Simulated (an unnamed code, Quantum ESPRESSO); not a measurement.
# AlBTe3 (Pm-3m): zone-centre phonons

Which modes does AlBTe3 (Pm-3m) have at the zone centre?

Program: Quantum ESPRESSO 8.0 development, patched. Level of theory: DFT LDA, scalar-relativistic, plane waves, PseudoDojo norm-conserving pseudopotentials. Results are calculated unless marked as measured.

The structure was built from a prototype and need not be the compound's stable phase.

**1. The structure**

It takes space group Pm-3m (No. 221, cubic). The conventional cell has a = 4.811 Å, b = 4.811 Å, c = 4.811 Å, α = 90.00°, β = 90.00°, γ = 90.00°. Al has 12 Te at 3.40 Å nearest. B has 6 Te at 2.41 Å nearest. Te has 2 B at 2.41 Å and 4 Al at 3.40 Å nearest. Farther neighbours and most contacts between anions are not listed.

**2. A first look**

A cheap run with smearing and empty bands tells whether the crystal has a gap, which decides between fixed occupations and smearing later on.

probe.in

```
&CONTROL
  calculation = 'scf'
  prefix      = 'x'
  outdir      = './tmp'
  pseudo_dir  = './pseudo'
  tprnfor     = .true.
  tstress     = .true.
  verbosity   = 'high'
/
&SYSTEM
  ibrav       = 0
  nat         = 5
  ntyp        = 3
  ecutwfc     = 82.0
  occupations = 'smearing'
  smearing    = 'gaussian'
  degauss     = 0.01
/
&ELECTRONS
  conv_thr         = 1.0d-07
  mixing_beta      = 0.7
  electron_maxstep = 100
/
ATOMIC_SPECIES
 Al     26.9815  Al.upf
 B      10.8100  B.upf
 Te    127.6000  Te.upf
CELL_PARAMETERS angstrom
     4.811200000    0.000000000    0.000000000
     0.000000000    4.811200000    0.000000000
     0.000000000    0.000000000    4.811200000
ATOMIC_POSITIONS crystal
 Al     0.000000000   0.000000000   0.000000000
 B      0.500000000   0.500000000   0.500000000
 Te     0.500000000   0.500000000   0.000000000
 Te     0.500000000   0.000000000   0.500000000
 Te     0.000000000   0.500000000   0.500000000
K_POINTS automatic
 4 4 4 0 0 0
```

Command:

```bash
> OMP_NUM_THREADS=1 mpirun -n 4 pw.x -nk 4 -in probe.in > probe.out
```

Output:

```text
[banners, grids, parts of the stress and lines that vanish by symmetry left out]
Program PWSCF v.8.0dev
     Message from routine setup:
     using ibrav=0 with symmetry is DISCOURAGED, use correct ibrav instead
[...]
kinetic-energy cutoff     =      82.0000  Ry
     charge density cutoff     =     328.0000  Ry
     scf convergence threshold =      1.0E-07
[...]
Exchange-correlation= SLA-PW-NOGX-NOGC
                           (   1   4   0   0   0   0   0)
[...]
48 Sym. Ops., with inversion, found
[...]
(     0          1          0      )
                  (     0          0          1      )
[...]
(  0.0000000  1.0000000  0.0000000 )
                  (  0.0000000  0.0000000  1.0000000 )
[...]
(     0         -1          0      )
                  (     0          0          1      )
[...]
( -1.0000000  0.0000000  0.0000000 )
                  (  0.0000000  1.0000000  0.0000000 )
[...]
number of k points=    10  Gaussian smearing, width (Ry)=  0.0100
[...]
End of self-consistent calculation
[...]
the Fermi energy is    10.5168 ev
!    total energy              =    -638.18954897 Ry
[...]
convergence has been achieved in   8 iterations
[...]
atom    1 type  1   force =     0.00000000    0.00000000    0.00000000
     atom    2 type  2   force =     0.00000000    0.00000000    0.00000000
     atom    3 type  3   force =     0.00000000    0.00000000    0.00000000
     atom    4 type  3   force =     0.00000000    0.00000000    0.00000000
     atom    5 type  3   force =     0.00000000    0.00000000    0.00000000
[...]
Total force =     0.000000     Total SCF correction =     0.000000
[...]
total   stress  (Ry/bohr**3)                   (kbar)     P=        7.44
[...]
XML data file, charge density, pseudopotentials, collected wavefunctions

   JOB DONE.
```

Wall time 18 s (4 MPI ranks of Intel Xeon Platinum 8375C at 2.90GHz (Ice Lake), shared host); 69 s of CPU time.

Numbers from this step:

| Item | Value |
| --- | --- |
| volume per atom | 22.27 Å³ |
| pressure | 0.7440 GPa |
| gap on the k-mesh | 0 eV |

No gap opens on this mesh, so smearing is kept; the start stands at 0.74 GPa.

**3. Relaxation**

The relaxation runs at a cutoff a fifth above that of the response, since stress converges more slowly with the basis than frequencies do. Forces and stress are brought to rest with tight thresholds.

relax.in

```
&CONTROL
  calculation   = 'vc-relax'
  prefix        = 'x'
  outdir        = './tmp'
  pseudo_dir    = './pseudo'
  tprnfor       = .true.
  tstress       = .true.
  forc_conv_thr = 2.0d-05
  etot_conv_thr = 1.0d-07
  nstep         = 40
/
&SYSTEM
  ibrav       = 0
  nat         = 5
  ntyp        = 3
  ecutwfc     = 98
  occupations = 'smearing'
  smearing    = 'mv'
  degauss     = 0.02
/
&ELECTRONS
  conv_thr         = 1.0d-11
  mixing_beta      = 0.7
  electron_maxstep = 100
/
&IONS
/
&CELL
  press_conv_thr = 0.2
/
ATOMIC_SPECIES
 Al     26.9815  Al.upf
 B      10.8100  B.upf
 Te    127.6000  Te.upf
CELL_PARAMETERS angstrom
     4.811200000    0.000000000    0.000000000
     0.000000000    4.811200000    0.000000000
     0.000000000    0.000000000    4.811200000
ATOMIC_POSITIONS crystal
 Al     0.000000000   0.000000000   0.000000000
 B      0.500000000   0.500000000   0.500000000
 Te     0.500000000   0.500000000   0.000000000
 Te     0.500000000   0.000000000   0.500000000
 Te     0.000000000   0.500000000   0.500000000
K_POINTS automatic
 6 6 6 0 0 0
```

Command:

```bash
> OMP_NUM_THREADS=1 mpirun -n 4 pw.x -nk 4 -in relax.in > relax.out
```

Output:

```text
[banners, grids, parts of the stress and lines that vanish by symmetry left out]
[banner, memory and clock lines left out]
Program PWSCF v.8.0dev

[...]
kinetic-energy cutoff     =      98.0000  Ry
     charge density cutoff     =     392.0000  Ry
     scf convergence threshold =      1.0E-11
[...]
energy convergence thresh.=      1.0E-07
     force convergence thresh. =      2.0E-05
     press convergence thresh. =      2.0E-01
     Exchange-correlation= SLA-PW-NOGX-NOGC
                           (   1   4   0   0   0   0   0)
[...]
48 Sym. Ops., with inversion, found
[...]
number of k points=    20  Marzari-Vanderbilt smearing, width (Ry)=  0.0200
[...]
End of self-consistent calculation
[...]
the Fermi energy is    10.2140 ev
!    total energy              =    -638.20585176 Ry
[...]
convergence has been achieved in  11 iterations
[...]
atom    1 type  1   force =     0.00000000    0.00000000    0.00000000
     atom    2 type  2   force =     0.00000000    0.00000000    0.00000000
     atom    3 type  3   force =     0.00000000    0.00000000    0.00000000
     atom    4 type  3   force =     0.00000000    0.00000000    0.00000000
     atom    5 type  3   force =     0.00000000    0.00000000    0.00000000
     Total force =     0.000000     Total SCF correction =     0.000000
[...]
total   stress  (Ry/bohr**3)                   (kbar)     P=       -1.08
[...]
number of bfgs steps    =   0
[...]
CELL_PARAMETERS (angstrom)
[...]
ATOMIC_POSITIONS (crystal)
Al               0.0000000000        0.0000000000        0.0000000000
B                0.5000000000        0.5000000000        0.5000000000
Te               0.5000000000        0.5000000000        0.0000000000
Te               0.5000000000        0.0000000000        0.5000000000
[...]
New effective cutoffs (rho, wfc):  391.77   98.03
[...]
End of self-consistent calculation
[...]
the Fermi energy is    10.2224 ev
!    total energy              =    -638.20585432 Ry
[...]
convergence has been achieved in   6 iterations
[...]
atom    1 type  1   force =     0.00000000    0.00000000    0.00000000
     atom    2 type  2   force =     0.00000000    0.00000000    0.00000000
     atom    3 type  3   force =     0.00000000    0.00000000    0.00000000
     atom    4 type  3   force =     0.00000000    0.00000000    0.00000000
     atom    5 type  3   force =     0.00000000    0.00000000    0.00000000
     Total force =     0.000000     Total SCF correction =     0.000000
[...]
total   stress  (Ry/bohr**3)                   (kbar)     P=       -0.74
[...]
number of bfgs steps    =   1
[...]
CELL_PARAMETERS (angstrom)
[...]
ATOMIC_POSITIONS (crystal)
[...]
New effective cutoffs (rho, wfc):  391.98   98.09
[...]
End of self-consistent calculation
[...]
the Fermi energy is    10.2351 ev
!    total energy              =    -638.20585634 Ry
[...]
convergence has been achieved in   8 iterations
[...]
atom    1 type  1   force =     0.00000000    0.00000000    0.00000000
     atom    2 type  2   force =     0.00000000    0.00000000    0.00000000
     atom    3 type  3   force =     0.00000000    0.00000000    0.00000000
     atom    4 type  3   force =     0.00000000    0.00000000    0.00000000
[...]
Total force =     0.000000     Total SCF correction =     0.000000
[...]
total   stress  (Ry/bohr**3)                   (kbar)     P=       -0.22
[...]
number of bfgs steps    =   2
[...]
CELL_PARAMETERS (angstrom)
[...]
ATOMIC_POSITIONS (crystal)
[...]
New effective cutoffs (rho, wfc):  392.08   98.11
[...]
End of self-consistent calculation
[...]
the Fermi energy is    10.2405 ev
!    total energy              =    -638.20585654 Ry
[...]
convergence has been achieved in   7 iterations
[...]
Total force =     0.000000     Total SCF correction =     0.000000
[...]
total   stress  (Ry/bohr**3)                   (kbar)     P=        0.00
[...]
number of bfgs steps    =   3
[...]
small trust_radius: resetting bfgs history
[...]
CELL_PARAMETERS (angstrom)
[...]
ATOMIC_POSITIONS (crystal)
[...]
New effective cutoffs (rho, wfc):  392.08   98.11
[...]
End of self-consistent calculation
[...]
the Fermi energy is    10.2405 ev
!    total energy              =    -638.20585654 Ry
[...]
convergence has been achieved in   1 iterations
[...]
atom    3 type  3   force =     0.00000000    0.00000000    0.00000000
     atom    4 type  3   force =     0.00000000    0.00000000    0.00000000
     atom    5 type  3   force =     0.00000000    0.00000000    0.00000000
     Total force =     0.000000     Total SCF correction =     0.000000
[...]
total   stress  (Ry/bohr**3)                   (kbar)     P=       -0.00
[...]
bfgs converged in   5 scf cycles and   4 bfgs steps
[...]
End of BFGS Geometry Optimization
     Final enthalpy           =    -638.2058565391 Ry
     File ./tmp/x.bfgs deleted, as requested
[...]
CELL_PARAMETERS (angstrom)
[...]
ATOMIC_POSITIONS (crystal)
[...]
Te               0.5000000000        0.0000000000        0.5000000000
Te               0.0000000000        0.5000000000        0.5000000000
[...]
Final scf calculation at the relaxed structure.
[...]
kinetic-energy cutoff     =      98.0000  Ry
     charge density cutoff     =     392.0000  Ry
     scf convergence threshold =      1.0E-13
[...]
press convergence thresh. =      2.0E-01
     Exchange-correlation= SLA-PW-NOGX-NOGC
                           (   1   4   0   0   0   0   0)
[...]
48 Sym. Ops., with inversion, found
[...]
number of k points=    20  Marzari-Vanderbilt smearing, width (Ry)=  0.0200
[...]
c_bands:  2 eigenvalues not converged
[...]
End of self-consistent calculation
[...]
the Fermi energy is    10.2405 ev
!    total energy              =    -638.20585498 Ry
[...]
convergence has been achieved in  13 iterations
[...]
atom    1 type  1   force =     0.00000000    0.00000000    0.00000000
     atom    2 type  2   force =     0.00000000    0.00000000    0.00000000
     atom    3 type  3   force =     0.00000000    0.00000000    0.00000000
     atom    4 type  3   force =     0.00000000    0.00000000    0.00000000
     atom    5 type  3   force =     0.00000000    0.00000000    0.00000000
     Total force =     0.000000     Total SCF correction =     0.000000
[...]
total   stress  (Ry/bohr**3)                   (kbar)     P=        0.00
[...]
XML data file, charge density, pseudopotentials, collected wavefunctions
```

Run time: 2.5 min. Hardware: 4 MPI ranks.

Little changed from the start: no atom moved by 0.005 Å and no cell edge by 0.1 %.

The last row of the table of steps is pw.x's closing run on a basis chosen anew for the final cell, so its energy can jump.

This step gave:

```yaml
volume_per_atom: 22.24 Å³
pressure: 0 GPa
```

**4. Self-consistent run for the response**

Perturbation theory inherits every error of the wavefunctions, so the threshold is set near the limit of the arithmetic. Smearing stays on, as the first look found no gap above 0.3 eV.

scf.in

```
&CONTROL
  calculation = 'scf'
  prefix      = 'x'
  outdir      = './tmp'
  pseudo_dir  = './pseudo'
  tprnfor     = .true.
  tstress     = .true.
/
&SYSTEM
  ibrav       = 0
  nat         = 5
  ntyp        = 3
  ecutwfc     = 82.0
  occupations = 'smearing'
  smearing    = 'mv'
  degauss     = 0.02
/
&ELECTRONS
  conv_thr         = 1.0d-12
  mixing_beta      = 0.7
  electron_maxstep = 100
/
ATOMIC_SPECIES
 Al     26.9815  Al.upf
 B      10.8100  B.upf
 Te    127.6000  Te.upf
CELL_PARAMETERS angstrom
     4.808425129    0.000000000    0.000000000
     0.000000000    4.808425129    0.000000000
     0.000000000    0.000000000    4.808425129
ATOMIC_POSITIONS crystal
 Al     0.000000000   0.000000000   0.000000000
 B      0.500000000   0.500000000   0.500000000
 Te     0.500000000   0.500000000   0.000000000
 Te     0.500000000   0.000000000   0.500000000
 Te     0.000000000   0.500000000   0.500000000
K_POINTS automatic
 6 6 6 0 0 0
```

Command:

```bash
> OMP_NUM_THREADS=1 mpirun -n 4 pw.x -nk 4 -in scf.in > scf.out
```

Output:

```text
[banners, grids, parts of the stress and lines that vanish by symmetry left out]
[banner, memory and clock lines left out]
Program PWSCF v.8.0dev

[...]
kinetic-energy cutoff     =      82.0000  Ry
     charge density cutoff     =     328.0000  Ry
     scf convergence threshold =      1.0E-12
[...]
Exchange-correlation= SLA-PW-NOGX-NOGC
                           (   1   4   0   0   0   0   0)
[...]
48 Sym. Ops., with inversion, found
[...]
number of k points=    20  Marzari-Vanderbilt smearing, width (Ry)=  0.0200
[...]
End of self-consistent calculation
[...]
the Fermi energy is    10.2406 ev
!    total energy              =    -638.20567505 Ry
[...]
convergence has been achieved in  12 iterations
[...]
atom    1 type  1   force =     0.00000000    0.00000000    0.00000000
     atom    2 type  2   force =     0.00000000    0.00000000    0.00000000
     atom    3 type  3   force =     0.00000000    0.00000000    0.00000000
     atom    4 type  3   force =     0.00000000    0.00000000    0.00000000
     atom    5 type  3   force =     0.00000000    0.00000000    0.00000000
     Total force =     0.000000     Total SCF correction =     0.000000
[...]
total   stress  (Ry/bohr**3)                   (kbar)     P=       -0.04
[...]
XML data file, charge density, pseudopotentials, collected wavefunctions
```

Run time: 24 s. Hardware: 4 MPI ranks; 97 s of CPU time.

Numbers from this step:

```
pressure : -0.004 GPa
```

The cell stands at -0.004 GPa, close enough for phonons.

(Part 1 of 3 ends here.)

[Host names and launcher messages were left out of these logs when they were recorded.]

[Logs are printed without paths, hosts, clocks, repeated set-up lines and the standing remarks that a program may print on its own settings, such as how far it seeks lower states.]

[Hosts, paths, dates, database ids (printed as entryN), source tags and the programs' standing remarks are cut or masked in the printed files.]
